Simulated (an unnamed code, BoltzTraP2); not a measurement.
**Strain and the band edges of KLuSe2 (invented, CuAu-ordered zincblende type)**

Wanted: volume and shear deformation potentials of KLuSe2 (invented, CuAu-ordered zincblende type), with elastic constants from the same runs. The cell was relaxed beforehand at this level; its volume lies 21.1 % under that of the starting entry.

Calculated with the unnamed code; DFT PBEsol, scalar-relativistic, plane waves, PAW.

**1. Set-up**

Symmetry: P-4m2, No. 115, tetragonal system. The conventional cell has a = 4.345 Å, b = 4.345 Å, c = 7.664 Å, α = 90.00°, β = 90.00°, γ = 90.00°. K has 4 Se at 3.17 Å nearest. Nearest to Lu lie 4 Se at 2.66 Å. Nearest to Se lie 2 Lu at 2.66 Å and 2 K at 3.17 Å. Farther neighbours and most contacts between anions are not listed.

**2. Tight relaxation**

The runs that follow take small differences, which need a base closer to rest than an ordinary relaxation gives.

input.yaml

```yaml
crystal:
  lattice:
    - [4.3454923398, 0.0, 0.0]
    - [0.0, 4.3454923398, 0.0]
    - [0.0, 0.0, 7.663614254]
  atoms:
    - { symbol: K, position: [0.0, 0.0, 0.0] }
    - { symbol: Lu, position: [0.5, 0.5, 0.5] }
    - { symbol: Se, position: [0.0, 0.5, 0.3008164404] }
    - { symbol: Se, position: [0.5, 0.0, 0.6991835596] }
kpoints:
  mp_grid: { grid: [6, 6, 4] }
hamiltonian:
  xc: pbesol
scf:
  occupations: { method: fixed }
output:
  forces: true
  stress: true
  eigenvalues: true
relax:
  adjacent_minimum: "off"
  f_tol: 0.001
  max_steps: 60
  cell: { stress_tol: 0.01 }
```

On the command line:

```console
dft run input.yaml --threads 2 --pin off --max-ram 5120MiB --backend cpu --events-out ev --progress --plain --runs-dir out
```

Numbers of over 12 decimals in the logs are rounded to 6 here.

Log:

```text
Engine: dft, x86_64-unknown-linux-gnu
Pseudopotentials: kind: paw
Pseudopotential: K, paw, valence charge 9, recommended cutoff 420 eV (normal), K.paw
Pseudopotential: Lu, paw, valence charge 25, recommended cutoff 420 eV (normal), Lu.paw
Pseudopotential: Se, paw, valence charge 16, recommended cutoff 420 eV (normal), Se.paw
Functional definition: PBEsol
  exchange = pbesol_x
[...]
F+E_penalty+E_count = -26981.52252218 eV   max|allowed force component| = 7.153e-5 eV/Å   (the final SCF, on the basis selected at the relaxed cell)
  cell:  # Å, volume = 144.8032 Å³
    - [4.344000, 0.0, 0]
    - [0.0, 4.344000, 0.0]
    - [0, 0.0, 7.673589]
  atoms:
    - { symbol: K, position: [0, 0.0, 0] }
    - { symbol: Lu, position: [0.5, 0.5, 0.500000] }
    - { symbol: Se, position: [0, 0.5, 0.300827] }
    - { symbol: Se, position: [0.5, 0.0, 0.699173] }
[key lines of the parts left out:]
SCF converged after 9 iterations
Free energy (F): -26981.522522 eV
Fermi energy:    4.429754 eV
P = ⅓ Tr σ = -0.0014 GPa (-0.014 kbar)
```

Wall time 22 s (2 threads of Intel Xeon 6975P-C (Granite Rapids), shared host); peak memory 0.55 GiB.

Relaxation path:

```
step  energy less that of the first step (eV)  largest force component (eV/Å)  pressure (GPa)  volume (Å³)
   1                                   0.0000                          0.0018            0.02       144.71
   2                                   0.0000                          0.0050           -0.01       144.80
   3                                   0.0000                          0.0014           -0.01       144.84
   4                                   0.0000                          0.0001            0.00       144.80
  5*                                   0.0000                          0.0001            0.00       144.80
```

Relaxation steps marked * repeat the geometry before them on a plane-wave basis chosen anew for their cell, so energy and pressure can jump there.

Forces are held to the 8 operations that the run works with; a distortion that breaks them can't arise in this run.

```csv
"conventional cell, symmetrised",before,after,change
a (Å),4.345,4.344,-0.0 %
b (Å),4.345,4.344,-0.0 %
c (Å),7.664,7.674,+0.1 %
volume (Å³/atom),36.18,36.20,+0.1 %
```

Final coordinates:

```xyz
4
Lattice="4.3440 0.0000 0.0000 0.0000 4.3440 0.0000 0.0000 0.0000 7.6736" Properties=species:S:1:pos:R:3 pbc="T T T"
K     0.0000    0.0000    0.0000
Lu    2.1720    2.1720    3.8368
Se    0.0000    2.1720    2.3084
Se    2.1720    0.0000    5.3652
```

Numbers from this step:

| Quantity | Value |
| --- | --- |
| free energy | -26981.5225 eV |
| pressure | -0.001445 GPa |
| energy per atom | -6745.3806 eV |
| volume per atom | 36.20 Å³ |
| VBM k | 0, 0, 0 |
| CBM k | 0, 0, 0 |
| gap on the ground-state mesh | 2.449 eV |
| direct gap on the ground-state mesh | 2.449 eV |

**3. Effective masses**

The curvature is taken from levels at small steps around each extremum, in 13 directions and at two step lengths.

input.yaml

```yaml
crystal:
  lattice:
    - [4.3440003347, 0.0, 0.0]
    - [0.0, 4.3440003347, 0.0]
    - [0.0, 0.0, 7.6735894782]
  atoms:
    - { symbol: K, position: [0.0, 0.0, 0.0] }
    - { symbol: Lu, position: [0.5, 0.5, 0.5] }
    - { symbol: Se, position: [0.0, 0.5, 0.300826761] }
    - { symbol: Se, position: [0.5, 0.0, 0.699173239] }
kpoints:
  mp_grid: { grid: [6, 6, 4] }
hamiltonian:
  xc: pbesol
scf:
  occupations: { method: gaussian, width: 0.01 }
  n_extra_bands: 10
output:
  eigenvalues: true
  eigenstates:
    kpoints:
      - [0.0, 0.0, 0.0]
      - [0.005530953, 0.0, 0.0]
      - [0.0, 0.005530953, 0.0]
      - [0.0, 0.0, 0.009770318]
      - [0.003910974, 0.003910974, 0.0]
      - [0.003910974, -0.003910974, 0.0]
      - [0.003910974, 0.0, 0.006908658]
      - [0.003910974, 0.0, -0.006908658]
      [... 204 more points cut here ...]
checkpoint:
  read: start.run
  write: ck
  compress: false
  write_wavefunctions: false
  write_every: 100000
```

Log:

```text
Warning: checkpoint.read: basis.xc_grid differs: saved 2, current 1 (points along each axis for each point of the dense box; where the key is left out runs that use forces, runs that use the stress, dielectric runs by a finite field, finite-displacement phonons, runs of phonons.displacement_patterns under a GGA or a meta-GGA, phonons by method: dfpt, dielectric runs by the response, runs on support functions, runs on [...]
[...]
--- Band table (eV; the first three rows and the last of 30) ---
  k-point 0: bands = [... 29 lower, 3.2325, 3.2325, 4.4298, 4.4298, 6.8790, 7.9439, 8.0253, 8.8670, ... 6 higher]
  k-point 1: bands = [... 29 lower, 3.2385, 3.2385, 4.4177, 4.4177, 7.1238, 8.0063, 8.1898, 8.8691, ... 6 higher]
  k-point 2: bands = [... 29 lower, 3.2446, 3.2446, 4.4055, 4.4055, 7.3936, 7.9930, 8.6701, 8.8713, ... 6 higher]
  k-point 29: bands = [... 29 lower, 3.0961, 3.7567, 3.7567, 3.8125, 7.2091, 7.2091, 8.6187, 8.8240, ... 6 higher]
[key lines of the parts left out:]
SCF converged after 2 iterations
Free energy (F): -26981.522546 eV
Fermi energy:    5.654413 eV
```

Run time: 24 s. Hardware: 2 threads; peak memory 0.9 GiB; 49 s of CPU time.

This step gave:

```yaml
gap: 2.449 eV
least_direct_gap_at_the_extrema: 2.449 eV
```

Principal masses from central differences at 0.008 and 0.03 1/Å; none where several bands meet, where no mass tensor could be fitted or where the gap at the point is too small for a parabola. Band extrema:

```csv
band,point,k1,k2,k3,valleys in the zone,degeneracy,E - E_VBM (eV),direct gap there (eV),m1 (m_e),m2 (m_e),m3 (m_e),DOS mass of one valley (m_e),conductivity mass (m_e),non-parabolicity (1/eV)
conduction,Γ,0,0,0,1,1,2.449,2.449,0.333,0.333,0.543,0.392,0.382,-
conduction,M,-0.5,-0.5,0,1,2,2.772,3.078,-,-,-,-,-,-
valence,Γ,0,0,0,1,2,0,2.449,-,-,-,-,-,-
valence,M,-0.5,-0.5,0,1,1,-0.3057,3.078,0.903,7.26,7.26,3.63,2.17,-
```

The refined gap is 2.449 eV, within a few meV of the value on the ground-state mesh. Spin–orbit coupling is left out, and with these heavy atoms it can move the edges and change the masses.

**4. Strained cell: uniform, +0.5 %**

Uniform scaling of the cell gives the volume potentials and the stiffness against it.

The cell differs from the one that the last finished run ended in (a 4.344 → 4.366 Å, b 4.344 → 4.366 Å, c 7.674 → 7.712 Å).

input.yaml

```yaml
crystal:
  lattice:
    - [4.3657203364, 0.0, 0.0]
    - [0.0, 4.3657203364, 0.0]
    - [0.0, 0.0, 7.7119574256]
  atoms:
    - { symbol: K, position: [0.0, 0.0, 0.0] }
    - { symbol: Lu, position: [0.5, 0.5, 0.5] }
    - { symbol: Se, position: [0.0, 0.5, 0.300826761] }
    - { symbol: Se, position: [0.5, 0.0, 0.699173239] }
kpoints:
  mp_grid: { grid: [6, 6, 4] }
hamiltonian:
  xc: pbesol
scf:
  occupations: { method: gaussian, width: 0.01 }
  n_extra_bands: 8
output:
  forces: true
  stress: true
  eigenvalues: true
  eigenstates: { kpoints: [[0.0, 0.0, 0.0], [0.5, 0.5, 0.0], [0.0, 0.0, 0.0]] }
  write_potential: true
  volumetric_format: npy
relax:
  adjacent_minimum: "off"
  f_tol: 0.002
  max_steps: 30
```

Log:

```text
[...]
k-point 29: bands = [... 29 lower, 2.9766, 3.6357, 3.6357, 3.7108, 7.0887, 7.0887, 8.4653, 8.6486, ... 4 higher]
--- Relaxed structure (4 steps of the walk, 4 accepted, 0 SCFs on fresh bases) ---
  F+E_penalty+E_count = -26981.51987104 eV   max|allowed force component| = 1.401e-4 eV/Å
  atoms:
    - { symbol: K, position: [0, 0.0, 0.0] }
    - { symbol: Lu, position: [0.5, 0.5, 0.5] }
    - { symbol: Se, position: [0, 0.5, 0.302242] }
    - { symbol: Se, position: [0.5, 0.0, 0.697758] }
[key lines of the parts left out:]
SCF converged after 4 iterations
Free energy (F): -26981.519871 eV
Fermi energy:    5.509084 eV
P = ⅓ Tr σ = -0.3823 GPa (-3.823 kbar)
```

Run time: 22 s. Hardware: 2 threads; peak memory 0.55 GiB; 42 s of CPU time.

Step by step:

```
step  energy less that of the first step (eV)  largest force component (eV/Å)
   1                                   0.0000                          0.0775
   2                                  -0.0006                          0.0378
   3                                  -0.0008                          0.0000
   4                                  -0.0008                          0.0001
```

Forces are held to the 8 operations that the run works with; a distortion that breaks them can't arise in this run.

The atoms that moved most (Å):

| atom | dx | dy | dz | length |
| --- | --- | --- | --- | --- |
| Se3 | 0.000 | 0.000 | 0.011 | 0.011 |
| Se4 | 0.000 | 0.000 | -0.011 | 0.011 |

The relaxed structure:

```
K Lu Se
1.0
     4.36572    0.00000    0.00000
     0.00000    4.36572    0.00000
     0.00000    0.00000    7.71196
K Lu Se
1 1 2
Direct
  0.00000 0.00000 0.00000
  0.50000 0.50000 0.50000
  0.00000 0.50000 0.30224
  0.50000 0.00000 0.69776
```

From the run's Fermi level; bands 1 to 33 are filled. Levels at the listed points:

```csv
k1,k2,k3,band 31 (eV),band 32 (eV),band 33 (eV),band 34 (eV),band 35 (eV),band 36 (eV)
0,0,0,-2.404,-1.207,-1.207,1.207,2.331,2.382
0.5,0.5,0,-1.877,-1.877,-1.501,1.57,1.57,2.74
0,0,0,-2.404,-1.207,-1.207,1.207,2.331,2.382
```

The pressure is -0.38 GPa.

**5. Strained cell: uniform, -0.5 %**

The opposite sign, so that central differences cancel the even orders.

The cell differs from the one that the last finished run ended in (a 4.366 → 4.322 Å, b 4.366 → 4.322 Å, c 7.712 → 7.635 Å).

input.yaml: that of step 4 with these lines changed.

```diff
@@ -2,5 +2,5 @@
   lattice:
-    - [4.3657203364, 0.0, 0.0]
-    - [0.0, 4.3657203364, 0.0]
-    - [0.0, 0.0, 7.7119574256]
+    - [4.322280333, 0.0, 0.0]
+    - [0.0, 4.322280333, 0.0]
+    - [0.0, 0.0, 7.6352215309]
   atoms:
```

Log:

```text
[...]
Crystal: 4 atoms, lattice volume = 142.642 Å³
Basis set: ecut = 420 eV, 2801 PW (Γ), exchange–correlation on 60×60×108 points (8 copies of the dense FFT grid, shifted against one another)
Bands: 41, of which v1, the nominal top of the filled ones, is band 33 counted from 1 (32 counted from 0)
Symmetry: 8 space group operations
[...]
k-point 29: bands = [... 29 lower, 3.2182, 3.8812, 3.8812, 3.9170, 7.3321, 7.3321, 8.7751, 9.0035, ... 4 higher]
--- Relaxed structure (4 steps of the walk, 4 accepted, 0 SCFs on fresh bases) ---
  F+E_penalty+E_count = -26981.51981855 eV   max|allowed force component| = 8.155e-6 eV/Å
  atoms:
    - { symbol: K, position: [0, 0.0, 0] }
    - { symbol: Lu, position: [0.500000, 0.500000, 0.5] }
    - { symbol: Se, position: [0, 0.500000, 0.299433] }
    - { symbol: Se, position: [0.500000, 0.0, 0.700567] }
[key lines of the parts left out:]
SCF converged after 2 iterations
Free energy (F): -26981.519819 eV
Fermi energy:    5.802960 eV
P = ⅓ Tr σ = 0.4080 GPa (4.080 kbar)
```

The job ended after 23 s (2 threads; peak memory 0.54 GiB).

Relaxation path:

| step | energy less that of the first step (eV) | largest force component (eV/Å) |
| --- | --- | --- |
| 1 | 0.0000 | 0.0811 |
| 2 | -0.0006 | 0.0464 |
| 3 | -0.0009 | 0.0000 |
| 4 | -0.0009 | 0.0000 |

Forces are held to the 8 operations that the run works with; a distortion that breaks them can't arise in this run.

The atoms that moved most (Å):

```
atom     dx     dy      dz  length
 Se4  0.000  0.000   0.011   0.011
 Se3  0.000  0.000  -0.011   0.011
```

The relaxed structure:

```
K Lu Se
1.0
     4.32228    0.00000    0.00000
     0.00000    4.32228    0.00000
     0.00000    0.00000    7.63522
K Lu Se
1 1 2
Direct
  0.00000 0.00000 0.00000
  0.50000 0.50000 0.50000
  0.00000 0.50000 0.29943
  0.50000 0.00000 0.70057
```

From the run's Fermi level; bands 1 to 33 are filled. Levels at the listed points:

```csv
k1,k2,k3,band 31 (eV),band 32 (eV),band 33 (eV),band 34 (eV),band 35 (eV),band 36 (eV)
0,0,0,-2.441,-1.242,-1.242,1.242,2.247,2.359
0.5,0.5,0,-1.926,-1.926,-1.56,1.524,1.524,2.774
0,0,0,-2.441,-1.242,-1.242,1.242,2.247,2.359
```

The pressure is 0.41 GPa.

**6. Strained cell: along x, +0.5 %**

A stretch along x gives the potentials and stresses for that axis.

The cell differs from the one that the last finished run ended in (a 4.322 → 4.366 Å, b 4.322 → 4.344 Å, c 7.635 → 7.674 Å).

input.yaml: that of step 5 with these lines changed.

```diff
@@ -2,5 +2,5 @@
   lattice:
-    - [4.322280333, 0.0, 0.0]
-    - [0.0, 4.322280333, 0.0]
-    - [0.0, 0.0, 7.6352215309]
+    - [4.3657203364, 0.0, 0.0]
+    - [0.0, 4.3440003347, 0.0]
+    - [0.0, 0.0, 7.6735894782]
   atoms:
```

Log:

```text
[...]
Crystal: 4 atoms, lattice volume = 145.527 Å³
Basis set: ecut = 420 eV, 2877 PW (Γ), exchange–correlation on 60×60×108 points (8 copies of the dense FFT grid, shifted against one another)
Bands: 41, of which v1, the nominal top of the filled ones, is band 33 counted from 1 (32 counted from 0)
Symmetry: 4 space group operations
[...]
k-point 47: bands = [... 29 lower, 3.0526, 3.7094, 3.7252, 3.7795, 7.1599, 7.1734, 8.5583, 8.7560, ... 4 higher]
--- Relaxed structure (4 steps of the walk, 4 accepted, 0 SCFs on fresh bases) ---
  F+E_penalty+E_count = -26981.52207493 eV   max|allowed force component| = 1.876e-3 eV/Å
  atoms:
    - { symbol: K, position: [0.0, 0.0, -0.000295381] }
    - { symbol: Lu, position: [0.5, 0.5, 0.499585] }
    - { symbol: Se, position: [0.0, 0.5, 0.301693] }
    - { symbol: Se, position: [0.5, 0.0, 0.699017] }
[key lines of the parts left out:]
SCF converged after 5 iterations
Free energy (F): -26981.522075 eV
Fermi energy:    5.610086 eV
P = ⅓ Tr σ = -0.1211 GPa (-1.211 kbar)
```

Run time: 28 s. Hardware: 2 threads; peak memory 0.6 GiB; 54 s of CPU time.

Step by step:

| step | energy less that of the first step (eV) | largest force component (eV/Å) |
| --- | --- | --- |
| 1 | 0.0000 | 0.0632 |
| 2 | 0.0000 | 0.0747 |
| 3 | -0.0003 | 0.0019 |
| 4 | -0.0003 | 0.0019 |

The run keeps the 4 symmetry operations that it works with, so distortions that break them were not tested.

Final coordinates:

```cif
data_structure
_symmetry_space_group_name_H-M 'P 1'
_symmetry_Int_Tables_number 1
_cell_length_a 4.3657
_cell_length_b 4.3440
_cell_length_c 7.6736
_cell_angle_alpha 90.000
_cell_angle_beta 90.000
_cell_angle_gamma 90.000
_cell_volume 145.53
loop_
_atom_site_label
_atom_site_type_symbol
_atom_site_fract_x
_atom_site_fract_y
_atom_site_fract_z
_atom_site_occupancy
K1 K 0.00000 0.00000 0.99970 1
Lu2 Lu 0.50000 0.50000 0.49958 1
Se3 Se 0.00000 0.50000 0.30169 1
Se4 Se 0.50000 0.00000 0.69902 1
```

From the run's Fermi level; bands 1 to 33 are filled. Levels at the listed points:

```
 k1   k2  k3  band 31 (eV)  band 32 (eV)  band 33 (eV)  band 34 (eV)  band 35 (eV)  band 36 (eV)
  0    0   0        -2.416        -1.245        -1.212         1.212           2.3         2.376
0.5  0.5   0        -1.904        -1.888        -1.522          1.54         1.555         2.737
  0    0   0        -2.416        -1.245        -1.212         1.212           2.3         2.376
```

First to last step the energy falls by 0.000 eV; the largest move, 0.007 Å, is that of Se3.

**7. Strained cell: along x, -0.5 %**

The opposite sign, so that central differences cancel the even orders.

The cell differs from the one that the last finished run ended in (a 4.366 → 4.322 Å).

input.yaml: that of step 6 with these lines changed.

```diff
@@ -2,3 +2,3 @@
   lattice:
-    - [4.3657203364, 0.0, 0.0]
+    - [4.322280333, 0.0, 0.0]
     - [0.0, 4.3440003347, 0.0]
```

Log:

```text
[...]
Crystal: 4 atoms, lattice volume = 144.079 Å³
Basis set: ecut = 420 eV, 2825 PW (Γ), exchange–correlation on 60×60×108 points (8 copies of the dense FFT grid, shifted against one another)
Bands: 41, of which v1, the nominal top of the filled ones, is band 33 counted from 1 (32 counted from 0)
Symmetry: 4 space group operations
[...]
k-point 47: bands = [... 29 lower, 3.1400, 3.7886, 3.8046, 3.8459, 7.2453, 7.2587, 8.6764, 8.8968, ... 4 higher]
--- Relaxed structure (4 steps of the walk, 4 accepted, 0 SCFs on fresh bases) ---
  F+E_penalty+E_count = -26981.52208782 eV   max|allowed force component| = 1.886e-3 eV/Å
  atoms:
    - { symbol: K, position: [0, 0, 0.000310617] }
    - { symbol: Lu, position: [0.5, 0.500000, 0.500411] }
    - { symbol: Se, position: [0, 0.500000, 0.299955] }
    - { symbol: Se, position: [0.5, 0, 0.699323] }
[key lines of the parts left out:]
SCF converged after 5 iterations
Free energy (F): -26981.522088 eV
Fermi energy:    5.715597 eV
P = ⅓ Tr σ = 0.1200 GPa (1.200 kbar)
```

The job ended after 31 s (2 threads; peak memory 0.61 GiB; 62 s of CPU time).

Step by step:

| step | energy less that of the first step (eV) | largest force component (eV/Å) |
| --- | --- | --- |
| 1 | 0.0000 | 0.0659 |
| 2 | 0.0000 | 0.0795 |
| 3 | -0.0003 | 0.0018 |
| 4 | -0.0003 | 0.0019 |

The run keeps the 4 symmetry operations that it works with, so distortions that break them were not tested.

The relaxed structure:

```xyz
4
Lattice="4.3223 0.0000 0.0000 0.0000 4.3440 0.0000 0.0000 0.0000 7.6736" Properties=species:S:1:pos:R:3 pbc="T T T"
K     0.0000    0.0000    0.0024
Lu    2.1611    2.1720    3.8400
Se    0.0000    2.1720    2.3017
Se    2.1611    0.0000    5.3663
```

From the run's Fermi level; bands 1 to 33 are filled. Levels at the listed points:

```csv
k1,k2,k3,band 31 (eV),band 32 (eV),band 33 (eV),band 34 (eV),band 35 (eV),band 36 (eV)
0,0,0,-2.424,-1.253,-1.22,1.22,2.261,2.35
0.5,0.5,0,-1.93,-1.915,-1.555,1.523,1.537,2.76
0,0,0,-2.424,-1.253,-1.22,1.22,2.261,2.35
```

First to last step the energy falls by 0.000 eV; the largest move, 0.007 Å, is that of Se3.

[end of part 1 of 2]

[Launcher and loader lines and one remark on files are left out of these logs.]

[Logs are printed without paths, hosts, clocks, repeated set-up lines and the standing remarks that a program may print on its own settings, such as how far it seeks lower states.]

[Hosts, paths, dates, database ids (printed as entryN), source tags and the programs' standing remarks are cut or masked in the printed files.]
